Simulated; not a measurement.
# What other settings do to the phonons of ScAgSeS (built on the sites of a database entry of ScAgSe2)

Aim: a phonon run on ScAgSeS (built on the sites of a database entry of ScAgSe2) at the usual settings, then tests of other inputs against it.

Method: DFT LDA, scalar-relativistic, plane waves, PAW.

This is a report of a sequence of runs, with most program output left out.

The structure was built from a prototype and need not be the compound's stable phase.

## (1) Starting point

The structure is trigonal, space group P3m1 (No. 156). The conventional cell has a = 3.720 Å, b = 3.720 Å, c = 6.295 Å, α = 90.00°, β = 90.00°, γ = 120.00°. Sc has 3 S at 2.57 Å and 3 Se at 2.66 Å nearest. Ag has 3 S at 2.69 Å and 3 Se at 2.74 Å nearest. Nearest to Se lie 3 Sc at 2.66 Å and 3 Ag at 2.74 Å. Nearest to S lie 3 Sc at 2.57 Å and 3 Ag at 2.69 Å. Farther neighbours and most contacts between anions are not listed.

Structure file:

```cif
data_structure
_symmetry_space_group_name_H-M 'P3m1'
_symmetry_Int_Tables_number 156
_cell_length_a 3.7202
_cell_length_b 3.7202
_cell_length_c 6.2952
_cell_angle_alpha 90.000
_cell_angle_beta 90.000
_cell_angle_gamma 120.000
_cell_volume 75.45
loop_
_atom_site_label
_atom_site_type_symbol
_atom_site_symmetry_multiplicity
_atom_site_Wyckoff_symbol
_atom_site_fract_x
_atom_site_fract_y
_atom_site_fract_z
_atom_site_occupancy
Sc1 Sc 1 a 0.00000 0.00000 0.98808 1
Ag1 Ag 1 a 0.00000 0.00000 0.50901 1
Se1 Se 1 b 0.33333 0.66667 0.23781 1
S1 S 1 c 0.66667 0.33333 0.76511 1
```

## (2) Zone-centre response

The cell comes from relaxations at this level that are not shown. The zone centre comes first: it holds the modes that light can see, as far as symmetry allows. The response to a homogeneous field gives the Born charges and the dielectric tensor.

File input.yaml:

```yaml
crystal:
  lattice:
    - [3.7201870364, 2.7875e-06, 0.0]
    - [-1.8600959323, 3.2217750866, 0.0]
    - [0.0, 0.0, 6.2952008235]
  atoms:
    - { symbol: Sc, position: [0.0, 0.0, -0.0119218125] }
    - { symbol: Ag, position: [0.0, 0.0, 0.5090064319] }
    - { symbol: Se, position: [0.3333333333, 0.6666666667, 0.2378053191] }
    - { symbol: S, position: [0.6666666667, 0.3333333333, 0.7651100615] }
kpoints:
  mp_grid: { grid: [9, 9, 6] }
hamiltonian:
  xc: lda
scf:
  occupations: { method: fixed }
output:
  eigenvalues: true
phonons:
  method: dfpt
  dielectric: true
  rigid_motions: translations
```

Launch:

```
$ dft run input.yaml --threads 8 --pin off --max-ram 14336MiB --backend cpu --events-out ev --progress --plain --runs-dir out
```

Run time: 95 s. Hardware: 8 threads of Arm Neoverse V2, shared host; peak memory 2.9 GiB; 12 min of CPU time.

This step gave:

```yaml
gap_on_the_k_mesh: 0.3808 eV
volume_per_atom: 18.86 Å³
sum_rule_residual_before_enforcement: 3.42e-5 eV/Å²
miss_of_the_charge_sum_rule: 0.003336 e
estimated_error_of_the_dielectric_tensor: 0.05387
estimated_error_of_the_born_charges: 0.02435 e
point_group: 3m
highest_optical_mode_at_the_zone_centre_no_lo_to_term: 299.5 cm⁻¹
lowest_optical_zone_centre_mode: 61.87 cm⁻¹
mean_high_frequency_dielectric_constant: 14.55
largest_born_charge_third_of_the_trace: 4.332 e
mean_static_dielectric_constant: 28.03
top_of_the_zone_centre_spectrum_with_the_field: 336.2 cm⁻¹
```

Without the LO-TO term. Patterns of degenerate modes are one choice out of their space. The modes at Γ (shares of kinetic energy by element, %):

| mode | frequency (cm⁻¹) | symmetry | Sc % | Ag % | Se % | S % |
| --- | --- | --- | --- | --- | --- | --- |
| 1 | 0.0 | acoustic | 17 | 41 | 30 | 12 |
| 2 | 0.0 | acoustic | 17 | 41 | 30 | 12 |
| 3 | 0.0 | acoustic | 17 | 41 | 30 | 12 |
| 4 | 61.9 | E | 18 | 58 | 15 | 8 |
| 5 | 61.9 | E | 18 | 58 | 15 | 8 |
| 6 | 126.8 | A1 | 5 | 58 | 29 | 8 |
| 7 | 162.2 | E | 26 | 1 | 55 | 19 |
| 8 | 162.2 | E | 26 | 1 | 55 | 19 |
| 9 | 219.0 | E | 39 | 0 | 0 | 61 |
| 10 | 219.0 | E | 39 | 0 | 0 | 61 |
| 11 | 235.1 | A1 | 18 | 1 | 40 | 41 |
| 12 | 299.5 | A1 | 60 | 1 | 1 | 39 |

Displacements in mode 5 (61.9 cm⁻¹), the largest set to 1:
```
Sc1  0.00 -0.87  0.00
Ag2  0.00  1.00  0.00
Se3  0.00 -0.59  0.00
S4   0.00 -0.69  0.00
```

Displacements in mode 12 (299.5 cm⁻¹), the largest set to 1:
```
Sc1  0.00  0.00  1.00
Ag2  0.00  0.00 -0.06
Se3  0.00  0.00 -0.10
S4   0.00  0.00 -0.95
```

Before it was imposed, the acoustic sum rule was missed by 3.4e-5 eV/Å² and the charge sum rule by 0.0033 e. Small misses are needed for a sound result but don't prove that mesh and cutoff are converged. The lowest optical mode is real, 61.9 cm⁻¹.

The log warns of the k mesh: “the force constants stand on the 9×9×6 k-mesh, whose period is 11.42 times the interband length at k = (0.0000, 0.0000, -0.5000), direct gap 1.345 eV, under 14: take them and everything formed from them as unconverged”.

## (3) The dispersion

The mesh has a single point along some directions, so zone-edge points there are not solved. Linear response on a 3×3×1 q mesh gives force constants as far as a supercell of that size would, and the tensors from the zone-centre run are typed in so that the long-range dipole term is interpolated apart.

input.yaml, the sections that differ from step 2:

```yaml
phonons:
  method: dfpt
  qmesh: [3, 3, 1]
  temperatures: { t_max: 1000, t_step: 50 }
  qpath:
    path:
      - [[0.0, 0.0, 0.0], [0.5, 0.0, 0.0], [0.33333333, 0.33333333, 0.0], [0.0, 0.0, 0.0], [0.0, 0.0, 0.5], [0.5, 0.0, 0.5], [0.33333333, 0.33333333, 0.5], [0.0, 0.0, 0.5]]
      - [[0.5, 0.0, 0.5], [0.5, 0.0, 0.0]]
      - [[0.33333333, 0.33333333, 0.5], [0.33333333, 0.33333333, 0.0]]
    npoints: 10
  non_analytic_term:
    high_frequency_dielectric_tensor: [[14.2791, 0.0, 0.0], [0.0, 14.2791, 0.0], [0.0, 0.0, 15.0829]]
    born_effective_charges:
      - { species: Sc, tensor: [[4.7086, 0.0, 0.0], [0.0, 4.7086, 0.0], [0.0, 0.0, 3.58]] }
      - { species: Ag, tensor: [[1.6025, 0.0, 0.0], [0.0, 1.6025, 0.0], [0.0, 0.0, 1.4613]] }
      - { species: Se, tensor: [[-3.0318, 0.0, 0.0], [0.0, -3.0318, 0.0], [0.0, 0.0, -2.3895]] }
      - { species: S, tensor: [[-3.2793, 0.0, 0.0], [0.0, -3.2793, 0.0], [0.0, 0.0, -2.6518]] }
    source: "zone-centre run at this cell"
# crystal, kpoints, hamiltonian, scf, output: as in step 2
```

It took 4 min on 8 threads; peak memory 2.9 GiB.

Numbers from this step:

```yaml
sum_rule_residual_before_enforcement: 3.78e-5 eV/Å²
lowest_mode_on_the_q_mesh_acoustic_modes_at_gamma_apart: 39.82 cm⁻¹
highest_frequency_at_a_solved_wavevector_no_lo_to_term_at_gamma: 306.5 cm⁻¹
```

Frequencies (cm⁻¹) solved at each irreducible wavevector; negative means imaginary. Frequencies by wavevector, by row:

| q in reciprocal lattice units | star | mode 1 | mode 2 | mode 3 | mode 4 | mode 10 | mode 11 | mode 12 |
| --- | --- | --- | --- | --- | --- | --- | --- | --- |
| 0 0 0 | 1 | 0 | 0 | 0 | 61.9 | 219 | 235.1 | 299.5 |
| 0 0.3333 0 | 6 | 39.8 | 53.5 | 77.5 | 109.9 | 221.5 | 257.2 | 306.5 |
| 0.3333 0.3333 0 | 2 | 55.2 | 63 | 78.2 | 135.6 | 250.6 | 255.4 | 275.9 |

Symmetry leaves 3 wavevectors to solve. The lowest mode among them, the acoustic zeros apart, lies at q = (0, 0.333, 0) and is real, 39.8 cm⁻¹.

## (4) Test: one atom moved

The change under test: one atom moved. Away from rest the second derivatives are not those of a minimum. Against the base run the input also has no typed dielectric and Born tensors, no q mesh and a cap on SCF iterations.

File input.yaml:

```yaml
crystal:
  lattice:
    - [3.7201870364, 2.7875e-06, 0.0]
    - [-1.8600959323, 3.2217750866, 0.0]
    - [0.0, 0.0, 6.2952008235]
  atoms:
    - { symbol: Sc, position: [0.0215042858, -1.86e-08, -0.0119218125] }
    - { symbol: Ag, position: [0.0, 0.0, 0.5090064319] }
    - { symbol: Se, position: [0.3333333333, 0.6666666667, 0.2378053191] }
    - { symbol: S, position: [0.6666666667, 0.3333333333, 0.7651100615] }
kpoints:
  mp_grid: { grid: [9, 9, 6] }
hamiltonian:
  xc: lda
scf:
  occupations: { method: fixed }
  max_iter: 60
output:
  eigenvalues: true
phonons:
  method: dfpt
```

Run time: 87 s. Hardware: 8 threads; peak memory 2.1 GiB; 10 min of CPU time.

The run finished. A setting was moved off its sound value on purpose, so it serves as a test and not as the result.

The fault put into the input: an atom off its rest position.

## (5) Test: spin polarisation on

The change under test: spin polarisation on. A non-magnetic cell should fall back to the same result. Against the base run the input also has no typed dielectric and Born tensors, no q mesh and Gaussian smearing of 0.05 eV.

Changes to input.yaml since step 4:

```diff
@@ -6,3 +6,3 @@
   atoms:
-    - { symbol: Sc, position: [0.0215042858, -1.86e-08, -0.0119218125] }
+    - { symbol: Sc, position: [0.0, 0.0, -0.0119218125], spin: 1.0 }
     - { symbol: Ag, position: [0.0, 0.0, 0.5090064319] }
@@ -15,6 +15,8 @@
 scf:
-  occupations: { method: fixed }
-  max_iter: 60
+  occupations: { method: gaussian, width: 0.05 }
 output:
   eigenvalues: true
+  populations: true
+magnetization:
+  spin_polarized: true
 phonons:
```

Wall time 73 s (8 threads); peak memory 2 GiB.

Numbers from this step:

```yaml
gap_by_spin: 0.3808, 0.3808 eV
sum_rule_residual_before_enforcement: 4.33e-5 eV/Å²
```

Without the LO-TO term. Patterns of degenerate modes are one choice out of their space. Modes at Γ, with each element's share of the kinetic energy:

(Unchanged from step 2.)

With spin polarisation on the modes at Γ move by less than 0.1 cm⁻¹.

## (6) Summary of results

```json
{
 "highest optical mode at the zone centre (no LO-TO term), base": "300 cm⁻¹",
 "lowest optical zone-centre mode, base": "61.9 cm⁻¹",
 "highest optical mode at the zone centre (no LO-TO term), spin polarisation on": "300 cm⁻¹",
 "lowest optical zone-centre mode, spin polarisation on": "61.9 cm⁻¹"
}
```

**Reading.** With one atom moved the lowest optical mode at Γ goes from 61.9 to 61.5 cm⁻¹ and the highest from 299.5 to 306.5 cm⁻¹, and the result is not to be trusted. With spin polarisation on the modes at Γ move by less than 0.1 cm⁻¹. With the field response the log warns that the k mesh is coarse for the force constants too, so the frequencies may not be converged. The q mesh is too sparse to interpolate, so only the solved wavevectors are given. The program warns that the interpolation holds no quadrupole term, so branches close to Γ can be off in this crystal. The starting cell was built on a prototype and not taken from a measurement, so the phase need not exist. These are harmonic frequencies at zero temperature: anharmonic shifts, linewidths and thermal expansion are left out.

[Logs are printed without paths, hosts, clocks, repeated set-up lines and the standing remarks that a program may print on its own settings, such as how far it seeks lower states.]

[Hosts, paths, dates, database ids (printed as entryN), source tags and the programs' standing remarks are cut or masked in the printed files.]
